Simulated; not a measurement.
# ZrSe2 (1T monolayer): band gap by G0W0 on LDA, part 2 of 2

Aim: the quasiparticle gap of ZrSe2 (1T monolayer), starting from LDA.

LDA, then G0W0 on it, plane waves, PAW. Known limits of the many-body steps: finite bands, screening cutoff and k mesh; no spin-orbit coupling in G0W0; screening cutoff under 40 eV in some runs.

So far. Step 2 (Relaxing the structure): The program's warnings for this run: xc potential rough in thin density. Step 3 (Bands along the symmetry lines): Over mesh and path the gap is 0.293 eV, from k = Γ to k = (0.500, 0.000, 0.000). The least direct gap found is 1.000 eV, at k = Γ. The program's warnings for this run: xc potential rough in thin density.

In doubt: masses and optical values from hybrid runs of this build are listed as unsure (in some of the runs), which bears on the screening that GW takes from such a start.

### Step 4. The quasiparticle correction

G0W0 replaces the xc potential by a self-energy built once from the orbitals of the start. Levels are corrected in the window of bands that the input names, at points of the mesh.

This step: G0W0 on LDA, plane waves, PAW.

input.yaml reads:

```yaml
crystal:
  lattice:
    - [3.7181811672, 0.0, 0.0]
    - [-1.8590905836, 3.2200393467, 0.0]
    - [0.0, 0.0, 29.4]
  atoms:
    - { symbol: Zr, position: [0.0, 0.0, 0.5] }
    - { symbol: Se, position: [0.3333333333, 0.6666666667, 0.5531120777] }
    - { symbol: Se, position: [0.6666666667, 0.3333333333, 0.4468879223] }
  periodic: [true, true, false]
kpoints:
  mp_grid: { grid: [6, 6, 1] }
hamiltonian:
  xc: lda
scf:
  occupations: { method: fixed }
  convergence: { dr2_threshold: 1.0e-10 }
gw:
  n_empty_bands: 418
  ecut_chi: 65.0
  qp_bands: [v2, c2]
  qp_kpoints: band_edges
  screening: { model: contour_deformation }
```

Launch:

```sh
$ dft run input.yaml --threads 4 --pin off --max-ram 17510MiB --backend cpu --events-out ev --progress --plain --runs-dir out
```

Numbers of over 12 decimals in the logs are rounded to 6 here.

The program printed:

```text
[...]
Crystal: 3 atoms, lattice volume = 351.997 Å³
Basis set: ecut = 420 eV, 6879 PW (Γ)
Bands: 27, of which v1, the nominal top of the filled ones, is band 22 counted from 1 (21 counted from 0)
Symmetry: 12 space group operations
[...]
k-points: 7 of 36
[...]
SCF iter   1: F=—  HF=-14847.831509 eV  |F-HF|=—  |Δ(HF+E_count)|=         —  Δρ=2.12e-3  dr2=5.73e-3  ethr=1.77e-3  ⟨swp⟩=6.0  Hψ=778  notcnv=0  defer=20
[...]
SCF iter  10: F=-14847.827577 eV  HF=-14847.827577 eV  |F-HF|=9.09e-12  |Δ(HF+E_count)|=  1.96e-10  Δρ=7.22e-8  dr2=2.43e-11  ethr=1.00e-12  ⟨swp⟩=15.3  Hψ=935  notcnv=0
SCF 1 converged in 10 iterations: F = -14847.827577 eV  dr2 = 2.43e-11
[...]
G₀W₀ screening: q 1/7
[... further progress lines ...]
SCF converged after 10 iterations
Free energy (F): -14847.827577 eV
[...]
Internal energy: -14847.827577 eV  (E = F + TS)
E sigma→0 (E₀):  -14847.827577 eV
Fermi energy:    -5.680287 eV
[...]
--- Band table (eV; the first three rows and the last of 7) ---
  k-point 0: bands = [... 18 lower, -8.3531, -6.9956, -5.6803, -5.6803, -4.6808, -4.6808, -4.0824, -1.1813, ... 1 higher]
  k-point 1: bands = [... 18 lower, -8.2252, -7.4277, -6.4985, -6.4258, -4.7281, -3.8513, -3.5617, -2.0406, ... 1 higher]
  k-point 2: bands = [... 18 lower, -8.5911, -8.1908, -6.9453, -6.8232, -5.2018, -3.2409, -2.9850, -1.3322, ... 1 higher]
  k-point 6: bands = [... 18 lower, -9.3426, -7.9469, -7.9469, -7.8034, -3.8805, -3.2688, -3.2688, -1.1544, ... 1 higher]
--- G₀W₀: contour deformation, 8 samples at zero and on the imaginary axis and 2 off it, 36 q-points, 418 empty bands' worth ---
  eigenvalues of the whole cell's RPA ε∞ on this k-mesh (on a slab, of 1 + 4πα/V) = 1.1707, 6.7134, 6.7134; static W/v taken at q = 0 is 0.365886
  bands read: the sum over 440 bands ends inside a degenerate multiplet in 2 slots, whose members it reads at an even weight; the widest, k=0: bands 440 to 441 (counted from 1) at 1/2 each
  gw.qp_kpoints: band_edges: 6 of 7 stored k-points solved, in 1 pass; an edge of the gap read off the rows below is read off those points alone
    valence top: of the k-points left out ik 6 came nearest to being solved in a further pass, in band 22 (counted from 1, as in the quasiparticle table): it holds the edge there only if its correction is more favourable than any solved in that band by at least 2.096 eV; those differ by 0.150 eV
    conduction bottom: of the k-points left out ik 6 came nearest to being solved in a further pass, in band 23 (counted from 1, as in the quasiparticle table): it holds the edge there only if its correction is more favourable than any solved in that band by at least 1.507 eV; those differ by 0.105 eV
    ik  band        ε_KS         Σx   Σc(E_QP)       V_xc       Z   E_QP_lin       E_QP  E_QP is
     0    21     -5.6803   -17.5599     1.3719   -16.1235  0.6881    -5.7449    -5.7447  root
     0    22     -5.6803   -17.5599     1.3719   -16.1235  0.6881    -5.7449    -5.7447  root
     0    23     -4.6808   -10.6853    -4.8467   -16.2990  0.6723    -3.8423    -3.9140  root
     0    24     -4.6808   -10.6853    -4.8467   -16.2990  0.6723    -3.8423    -3.9140  root
     1    21     -6.4985   -16.8496     1.8775   -14.7937  0.6740    -6.6793    -6.6770  root
     1    22     -6.4258   -16.8373     1.1529   -15.6474  0.6786    -6.4629    -6.4628  root
     1    23     -4.7281   -10.4282    -4.5957   -15.7405  0.6732    -3.9544    -4.0116  root
     1    24     -3.8513   -11.2758    -4.8514   -16.8491  0.6584    -3.0676    -3.1295  root
     2    21     -6.9453   -17.1670     2.0484   -14.9476  0.6595    -7.1186    -7.1163  root
     2    22     -6.8232   -17.2705     1.6947   -15.4464  0.6728    -6.9538    -6.9526  root
     2    23     -5.2018   -10.1027    -4.2376   -15.0106  0.6802    -4.4863    -4.5316  root
     2    24     -3.2409   -10.9691    -5.7194   -17.4781  0.6477    -2.3712    -2.4513  root
     3    21     -7.2955   -17.0891     2.2256   -14.6391  0.6556    -7.5243    -7.5198  root
     3    22     -6.7822   -17.5563     1.9270   -15.4556  0.6753    -6.9584    -6.9560  root
     3    23     -5.3870   -10.3113    -4.0423   -15.0156  0.6813    -4.6854    -4.7250  root
     3    24     -3.0488   -11.0932    -6.1638   -18.0979  0.6397    -2.1107    -2.2079  root
     4    21     -7.5643   -16.8887     1.7326   -15.0898  0.6569    -7.6309    -7.6306  root
     4    22     -6.5684   -17.3735     1.9555   -15.2506  0.6714    -6.7378    -6.7358  root
     4    23     -4.3792   -10.2260    -4.9904   -15.9416  0.6626    -3.5950    -3.6541  root
     4    24     -3.9542   -10.5670    -4.4580   -15.6856  0.6647    -3.2493    -3.2935  root
     5    21     -7.8859   -17.1877     2.1670   -14.8853  0.6488    -8.0224    -8.0213  root
     5    22     -7.2658   -17.2840     2.1912   -14.9056  0.6555    -7.4563    -7.4530  root
     5    23     -4.4895   -10.5365    -4.4632   -15.6687  0.6686    -3.7712    -3.8204  root
     5    24     -3.3405   -10.5573    -5.4352   -16.7438  0.6503    -2.5211    -2.5892  root
```

It took 2.3 min on 4 threads of Arm Neoverse V1, shared host; peak memory 2.6 GiB.

Numbers from this step:

```
bands summed                                    : 440
plane waves in the screening matrix             : 465
q-points in the mesh                            : 36
G0W0 gap over the corrected points              : 1.020 eV
k of the valence top                            : 0, 0, 0
k of the conduction bottom                      : 0, -0.5, 0
starting gap on the mesh                        : 0.2933 eV
Z at the valence top                            : 0.6881
Z at the conduction bottom                      : 0.6813
least direct G0W0 gap over the corrected points : 1.831 eV
```

Over 6 of 7 irreducible mesh points the G0W0 gap is 1.020 eV, from k = Γ to k = (0.000, -0.500, 0.000). The LDA gap of this run on the mesh is 0.293 eV. The two states that bound the G0W0 gap lie that far apart at the start, so the correction of the gap is 1.020 − 0.293 = +0.727 eV. The start of this run differs from the step before in occupations.

Labels follow the order of the start: v1 is the top filled band, c1 the lowest empty one; levels that stay degenerate share a row, the window can cut a multiplet, doubted levels are not marked in this list, bands outside the window were not corrected, and the list may be a part of the corrected levels. Levels before and after the correction, in eV, zero at the valence-band top of each column:

|  | conduction bottom | valence top |
| --- | --- | --- |
| Kohn-Sham | 0.29 | 0.00 |
| G0W0 | 1.02 | 0.00 |

|  | level | occupation | energy (eV) |
| --- | --- | --- | --- |
| Kohn-Sham | Γ v2-v1 | 2 | 0.000 |
| Kohn-Sham | Γ c1-c2 | 0 | 0.999 |
| Kohn-Sham | (0 -0.5 0) v2 | 2 | -1.615 |
| Kohn-Sham | (0 -0.5 0) v1 | 2 | -1.102 |
| Kohn-Sham | (0 -0.5 0) c1 | 0 | 0.293 |
| Kohn-Sham | (0 -0.5 0) c2 | 0 | 2.631 |
| G0W0 | Γ v2-v1 | 2 | 0.000 |
| G0W0 | Γ c1-c2 | 0 | 1.831 |
| G0W0 | (0 -0.5 0) v2 | 2 | -1.775 |
| G0W0 | (0 -0.5 0) v1 | 2 | -1.211 |
| G0W0 | (0 -0.5 0) c1 | 0 | 1.020 |
| G0W0 | (0 -0.5 0) c2 | 0 | 3.537 |

The parts of the quasiparticle energy for the two states that bound the G0W0 gap, in eV on the run's own scale (QP = start + Σx + Σc − Vxc, with Σc at the quasiparticle energy):

| edge | k | band | start | Σx | Σc | Vxc | Z | QP |
| --- | --- | --- | --- | --- | --- | --- | --- | --- |
| valence top | Γ | 21 | −5.680 | −17.560 | 1.372 | −16.123 | 0.688 | −5.745 |
| conduction bottom | (0.000, -0.500, 0.000) | 23 | −5.387 | −10.311 | −4.042 | −15.016 | 0.681 | −4.725 |

### Step 5. Spin-orbit coupling

This run has two-component orbitals with spin-orbit coupling.

This step: DFT, LDA with spin-orbit coupling, plane waves, PAW.

input.yaml, the sections that differ from step 4:

```yaml
kpoints:
  mp_grid: { grid: [6, 6, 1] }
  band_path:
    path: [[0.0, 0.0, 0.0], [0.5, 0.0, 0.0], [0.3333333333, 0.3333333333, 0.0]]
    npoints: 1
scf:
  occupations: { method: fermi_dirac, width: 0.02 }
  n_extra_bands: 10
magnetization:
  noncollinear: true
  spin_orbit: true
output:
  eigenvalues: true
  forces: true
  stress: true
# crystal, hamiltonian: as in step 4
# gw: removed
```

The program printed:

```text
[...]
non-collinear run that drives no moment, with spin-orbit: no starting moment large enough to seed its density (crystal.atoms[].spin), no starting occupations that ask for one, no magnetisation constraint and no magnetic field, so the semilocal B_xc is pinned to zero
Crystal: 3 atoms, lattice volume = 351.997 Å³
Basis set: ecut = 420 eV, 6879 PW (Γ)
Bands: 54, of which v1, the nominal top of the filled ones, is band 44 counted from 1 (43 counted from 0)
Symmetry: 12 space group operations + 12 with time reversal
[...]
k-points: 7 of 36
Projection manifold: j_resolved (fully-relativistic pseudo-atomic orbitals)
[...]
SCF iter   1: F=—  HF=-14849.575804 eV  |F-HF|=—  |Δ(HF+E_count)|=         —  Δρ=1.82e-2  dr2=1.77e0  dr2_m=0.00e0 (ungated)  ethr=3.10e-3  |M|=0.00e0 ∫|m|=0.00e0 μB  |m|>n=0.0e0 m-floor=0.0e0 τ_xc=0.0e0  β_m=0.30  ⟨swp⟩=14.0  Hψ=1237  notcnv=0
[...]
spin=Noncollinear: Resta preconditioning applied to the charge; magnetization (m_x, m_y, m_z) channels mix plain (no charge-response kernel on spin).
SCF iter   2: F=—  HF=-14849.123859 eV  |F-HF|=—  |Δ(HF+E_count)|=   4.52e-1  Δρ=9.92e-3  dr2=4.78e-1  dr2_m=0.00e0 (ungated)  ethr=3.10e-3  |M|=0.00e0 ∫|m|=0.00e0 μB  |m|>n=0.0e0 m-floor=0.0e0 τ_xc=0.0e0  β_m=0.44  ⟨swp⟩=3.1  Hψ=324  notcnv=0  defer=30
[...]
SCF iter   9: F=-14848.960577 eV  HF=-14848.960577 eV  |F-HF|=1.39e-8  |Δ(HF+E_count)|=   7.26e-8  Δρ=1.76e-6  dr2=2.15e-8  dr2_m=0.00e0 (ungated)  ethr=2.27e-10  |M|=0.00e0 ∫|m|=0.00e0 μB  |m|>n=0.0e0 m-floor=0.0e0 τ_xc=0.0e0  ⟨swp⟩=18.9  Hψ=1172  notcnv=0
SCF 1 converged in 9 iterations: F = -14848.960577 eV  dr2 = 2.15e-8
[...]
SCF converged after 9 iterations
Magnetization: |M| = 0.0000 μB,  M = (+0.0000, +0.0000, +0.0000) μB
Absolute magnetization: 0.0000 μB (∫|m|)
  site 0: m = (+0.0000, +0.0000, +0.0000) μB, |m| = 0.0000 μB  (R = 1.09 Å)
  site 1: m = (+0.0000, +0.0000, +0.0000) μB, |m| = 0.0000 μB  (R = 1.09 Å)
  site 2: m = (+0.0000, +0.0000, +0.0000) μB, |m| = 0.0000 μB  (R = 1.09 Å)
Free energy (F): -14848.960577 eV
[...]
Internal energy: -14848.959987 eV  (E = F + TS)
E sigma→0 (E₀):  -14848.960282 eV
Entropy (-TS):   -0.000589 eV (-0.196 meV/atom)
Fermi energy:    -5.459255 eV
[...]
--- Forces (eV/Å), atoms counted from 1 ---
  atom   1  Zr     0.00000000    -0.00000000     0.00000000
  atom   2  Se     0.00000000     0.00000000     0.01176047
  atom   3  Se    -0.00000000    -0.00000000    -0.01176047
  max |Σ_I F_I| component: 9.25e-18 eV/Å
--- 2D stress c σ (N/m, compression-positive) ---
        0.010579      -0.000000       0.000000
       -0.000000       0.010579       0.000000
        0.000000       0.000000       0.000000
  P = ½ c Tr σ = 0.0106 N/m
--- Band table (eV; the first three rows and the last of 7) ---
  k-point 0: bands = [... 40 lower, -5.8179, -5.8179, -5.5138, -5.5138, -4.6819, -4.6819, -4.6720, -4.6720, ... 6 higher]
  k-point 1: bands = [... 40 lower, -6.5663, -6.5663, -6.3377, -6.3377, -4.7233, -4.7233, -3.8501, -3.8501, ... 6 higher]
  k-point 2: bands = [... 40 lower, -7.0206, -7.0206, -6.7457, -6.7457, -5.1964, -5.1964, -3.2405, -3.2405, ... 6 higher]
  k-point 6: bands = [... 40 lower, -7.9410, -7.9410, -7.7720, -7.7720, -3.8763, -3.8763, -3.3102, -3.3102, ... 6 higher]
```

Wall time 12 s (4 threads); peak memory 1.4 GiB.

Numbers from this step:

- gap: 0.1319 eV
- valence top at: Γ
- conduction bottom at: M
- least direct gap: 0.8319 eV
- cell height: 29.4 Å
- thickness between outer atoms: 3.123 Å
- ionisation potential (top face): 5.514 eV
- electron affinity (top face): 5.382 eV

Over mesh and listed points the gap is 0.132 eV, from k = Γ to k = (0.500, 0.000, 0.000). The least direct gap found is 0.832 eV, at k = Γ. LDA+SOC against LDA: 0.132 − 0.293 = −0.161 eV, with the same mesh, set of files (read in its fully relativistic form for the spin-orbit run) and cutoff, and both edges at the same k points. The spin-orbit run sees mesh and listed points alone, so its gap is an upper bound: the coupling can move an edge off these points, and the change over the zone, its sign included where it is small, is not known.

### Step 6. Side by side

Each gap is the least one over the points named; times are wall times on shared hosts, not benchmarks. A G0W0 time includes the run's own self-consistent start. Runs with listed points see these and the mesh alone, so an edge that moves elsewhere is missed. Rows marked * are further runs, not shown as steps, whose inputs differ from the G0W0 step on the same start in the columns given; solver thresholds can differ too. Symmetry makes (0.500, 0.000, 0.000) and (0.000, -0.500, 0.000) one point.

| level | mesh | files, cutoff | bands summed, screening | points | gap (eV) | valence top | conduction bottom | least direct gap (eV) | time |
| --- | --- | --- | --- | --- | --- | --- | --- | --- | --- |
| LDA | 6×6×1 | soft_2 PAW, 420 eV | - | mesh and path | 0.293 | Γ | (0.500, 0.000, 0.000) | 1.000 | 3.6 s |
| LDA+SOC | 6×6×1 | soft_2 PAW, 420 eV | - | mesh and listed points | 0.132 | Γ | (0.500, 0.000, 0.000) | 0.832 | 12 s |
| G0W0@LDA* | 6×6×1 | soft_2 PAW, 420 eV | 194, 36 eV | 6 of 7 irreducible mesh points | 0.926 | Γ | (0.000, -0.500, 0.000) | 1.709 | 34 s |
| G0W0@LDA | 6×6×1 | soft_2 PAW, 420 eV | 440, 65 eV | 6 of 7 irreducible mesh points | 1.020 | Γ | (0.000, -0.500, 0.000) | 1.831 | 2.3 min |

### Step 7. What came out

| Property | Result |
| --- | --- |
| LDA gap over mesh and path | 0.293 eV, from k = Γ to k = (0.500, 0.000, 0.000) |
| G0W0@LDA gap over 6 of 7 irreducible mesh points | 1.020 eV, from k = Γ to k = (0.000, -0.500, 0.000) |
| LDA+SOC gap over mesh and listed points | 0.132 eV |
| GW settings | 6×6×1 mesh, 418 empty bands, screening to 65 eV |
| known limits | finite bands, screening cutoff and k mesh; no spin-orbit coupling in G0W0; screening cutoff under 40 eV in some runs |

**Reading.** Over 6 of 7 irreducible mesh points the G0W0 gap is 1.020 eV, from k = Γ to k = (0.000, -0.500, 0.000). The LDA gap of this run on the mesh is 0.293 eV. The two states that bound the G0W0 gap lie that far apart at the start, so the correction of the gap is 1.020 − 0.293 = +0.727 eV. The valence state moves by −5.745 − (−5.680) = −0.065 eV and the conduction state by −4.725 − (−5.387) = +0.662 eV, on the run's own scale; with 194 bands the edge states move by +0.229 and +0.862 eV, so the split between the edges depends on the bands and cutoff. Both edges that LDA shows over mesh and path lie at k points where levels were corrected. Levels at other points were not corrected, so a lower G0W0 gap elsewhere in the zone is not ruled out. From 194 bands and 36 eV to 440 bands and 65 eV the gap moves by 1.020 − 0.926 = +0.094 eV; bands and screening cutoff rise together, so their parts are not told apart. Two runs can't test a law of convergence, so the limit is not known. G0W0 on other starts in this series, not shown as steps and not all at these settings: 1.461 eV on HSE06 (6×6×1, soft_2 PAW, 216 bands, 39 eV). LDA+SOC against LDA: 0.132 − 0.293 = −0.161 eV, with the same mesh, set of files (read in its fully relativistic form for the spin-orbit run) and cutoff, and both edges at the same k points. The spin-orbit run sees mesh and listed points alone, so its gap is an upper bound: the coupling can move an edge off these points, and the change over the zone, its sign included where it is small, is not known. What spin-orbit coupling does to the G0W0 levels was not computed, so no sum with the G0W0 gap is formed. The G0W0 runs are scalar-relativistic. No pair of G0W0 runs that differ in the mesh alone is shown (6×6×1 is a supercell whose nearest images lie 22 Å apart), so the error from the mesh is not known here. G0W0 is shown with one set of atomic data (soft_2 PAW), so the error from the files is not known here. A screening cutoff under 40 eV is crude: G0W0@LDA with 194 bands at 36 eV.

[Paths, hosts, dates, memory and timing lines, banners, echoed tables and standing remarks are left out of the program output.]

[Logs are printed without paths, hosts, clocks, repeated set-up lines and the standing remarks that a program may print on its own settings, such as how far it seeks lower states.]

[Runs of the session that timed out or met a known fault of the program may be left out.]

[Cells called generated may have been cut or substituted from an entry of the Crystallography Open Database or the Materials Project.]

[Hosts, paths, dates, database ids (printed as entryN), source tags and the programs' standing remarks are cut or masked in the printed files.]
